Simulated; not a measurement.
### KCl (Fm-3m):Mg_K (+1), local modes and isotope shifts

The cell holds 64 atoms: 31 K, 32 Cl and 1 Mg. Its edges and angles: a = 12.757 Å, b = 12.757 Å, c = 12.757 Å, α = 90.0°, β = 90.0°, γ = 90.0°. It derives from KCl (space group Fm-3m). Nearest the centre at fractional (0.500, 0.500, 0.500): Mg57 at 0.01 Å, Cl61 at 2.61 Å, Cl31 at 2.61 Å, Cl46 at 2.62 Å, Cl62 at 2.62 Å, Cl63 at 2.62 Å, Cl53 at 2.63 Å, K27 at 4.48 Å. The cell carries charge +1.

* method: plane-wave PAW DFT, PBE; finite-displacement force constants among the atoms nearest to a defect, the others at rest; PAW set soft_1
* program: unnamed code
* settings: cutoff 420 eV, 1×1×1 k-mesh, smearing width 0.01 eV, host energy dense -1310.61 eV/atom, host miss at planned k 0.00363978 eV/atom, planned k 1x1x1 Gamma-centred, sites displaced 7, PAW set soft 1, cell from the host's, relaxed in a run of its own
* cost: 1 run, 10 min in all on 4 threads of Arm Neoverse V2, shared host (the runs of this entry)
* notes: The cell carries charge +1 in a uniform background. One k-point samples the zone, so gaps and level spacings can miss the band edges. Limits: harmonic modes at zero temperature, the far atoms held, one cell of 64 atoms sampled at the zone centre, and PBE’s own bond lengths, which move frequencies by a few per cent.
* atoms displaced: 7
* highest modes: 204, 204 (2 modes), 177, 146 (3 modes) cm⁻¹
* highest mode lies on: Mg57, share 0.86

The highest mode among the displaced atoms lies at 204 cm⁻¹, with a share of 0.86 on Mg57. More than 3 % above the host's highest zone-centre mode (197 cm⁻¹, from a linear-response run of the host's unit cell, which may be at another functional or a lower cutoff, so it is good to some per cent) lie 204 cm⁻¹ (Mg57), 204 cm⁻¹ (2 modes, Mg57). A mode above the host's spectrum can't spread into the crystal, and holding atoms can only lower the highest mode, so that one is local unless the host has higher modes off the zone centre.

[Hosts, paths, dates, database ids (printed as entryN), source tags and the programs' standing remarks are cut or masked in the printed files.]
